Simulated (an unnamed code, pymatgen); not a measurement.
## What does ZnBiH6 look like in a diffractometer?

Space group R-3m (no. 166), a = 6.4349 Å, c = 5.9459 Å.

```
site  atom       x       y       z
  3b    Bi       0       0     1/2
  3a    Zn       0       0       0
 18h     H  0.2051  0.4101  0.5126
```

The structure is made up (other elements in a known structure type) and was relaxed with DFT (PBEsol) in that symmetry; it need not be stable.

Q: Which lines appear with X-rays of λ = 0.8266 Å between 0° and 35°, and how strong are they (lines of intensity 1 or more; no thermal factor)?

```tsv
2θ (°)	d (Å)	I	hkl
11.668	4.0661	39.1	101
14.761	3.2175	100.0	110
18.131	2.6230	60.9	012
18.856	2.5231	12.4	021
23.459	2.0330	30.3	202
24.030	1.9854	14.9	211
24.072	1.9820	2.6	003
25.711	1.8576	23.6	300
27.829	1.7187	39.3	122
28.354	1.6875	9.1	113
29.774	1.6087	16.1	220
32.078	1.4959	6.5	131
33.448	1.4363	11.1	104
```

The strongest lines are 110 at 14.76°, 012 at 18.13° and 122 at 27.83°. These are simulated lines (pymatgen; kinematic powder X-ray diffraction, neutral independent atoms without anomalous dispersion, Lorentz-polarisation factor of an unpolarised beam without monochromator). In this Laue class inequivalent planes fall at the same angle; a line is named by one strong member, which may differ between radiations.

Intensity goes as |F|² × multiplicity × Lorentz-polarisation factor, with F = Σ f exp(−B s²) × Σ exp 2πi(hx + ky + lz) over the elements, s = sin θ/λ (f in electrons):

| hkl | s (Å⁻¹) | Bi: f·T × phase sum | Zn: f·T × phase sum | H: f·T × phase sum | abs F | m | LP | I |
| --- | --- | --- | --- | --- | --- | --- | --- | --- |
| 110 | 0.155 | 73.92 × (3.00) | 25.93 × (3.00) | 0.62 × (-2.99) | 297.7 | 6 | 118.2 | 100.0 |
| 113 | 0.296 | 62.63 × (-3.00) | 20.82 × (3.00) | 0.26 × (2.91) | 124.7 | 12 | 30.5 | 9.1 |
| 122 | 0.291 | 63.03 × (3.00) | 21.01 × (3.00) | 0.27 × (9.93) | 254.8 | 12 | 31.7 | 39.3 |

For 110, |F| is 96 % of what all atoms in phase would give; for 113 it is 49 %.

Give the powder pattern for neutrons of λ = 1.909 Å, 2θ from 0° to 120° (lines of intensity 0.5 or more; no thermal factor).

```
 2θ (°)   d (Å)      I  hkl
 27.153  4.0661   16.5  101
 34.515  3.2175  100.0  110
 42.679  2.6230   45.7  012
 44.458  2.5231   24.2  021
 56.003  2.0330   89.8  202
 57.469  1.9854   24.9  211
 57.579  1.9820   15.4  003
 61.839  1.8576   69.2  300
 67.472  1.7187    0.7  122
 68.892  1.6875    8.3  113
 72.787  1.6087    2.2  220
 79.297  1.4959   11.9  131
 83.299  1.4363   30.1  104
 88.218  1.3714   61.8  312
 89.537  1.3554   27.0  033
 93.402  1.3115   24.8  024
 98.333  1.2615   13.3  042
 99.574  1.2499   25.7  321
 99.668  1.2491    5.3  223
103.422  1.2161   29.4  410
103.612  1.2145    0.5  214
108.720  1.1745   60.5  232
```

The strongest lines are 110 at 34.52°, 202 at 56.00° and 300 at 61.84°. These are simulated lines (pymatgen; kinematic powder neutron diffraction, constant wavelength, bound coherent scattering lengths of natural elements, Lorentz factor 1/(sin² θ cos θ), nuclear scattering alone). In this Laue class inequivalent planes fall at the same angle; a line is named by one strong member, which may differ between radiations.

Scattering powers: Bi Z = 83, b = 8.532 fm, Zn Z = 30, b = 5.68 fm and H Z = 1, b = -3.739 fm. H scatters neutrons with a negative length.

Natural hydrogen adds a large incoherent background, which is why such samples are usually deuterated.

Wall times of the underlying runs (ZnBiH6), all on 4 threads of AMD EPYC 7B13 (Zen 3), shared host:

| program | run | level | atoms | k-mesh | cutoff | wall time |
| --- | --- | --- | --- | --- | --- | --- |
| pymatgen | X-ray powder pattern | – | – | – | – | 1.8 s |
| pymatgen | neutron powder pattern | – | – | – | – | 1.7 s |
| unnamed code | cell relaxation | PBEsol | 8 | 7×7×7 | 420 eV | 6.5 s |

[Logs are printed without paths, hosts, clocks, repeated set-up lines and the standing remarks that a program may print on its own settings, such as how far it seeks lower states.]

[A formula made up here can match a known compound.]
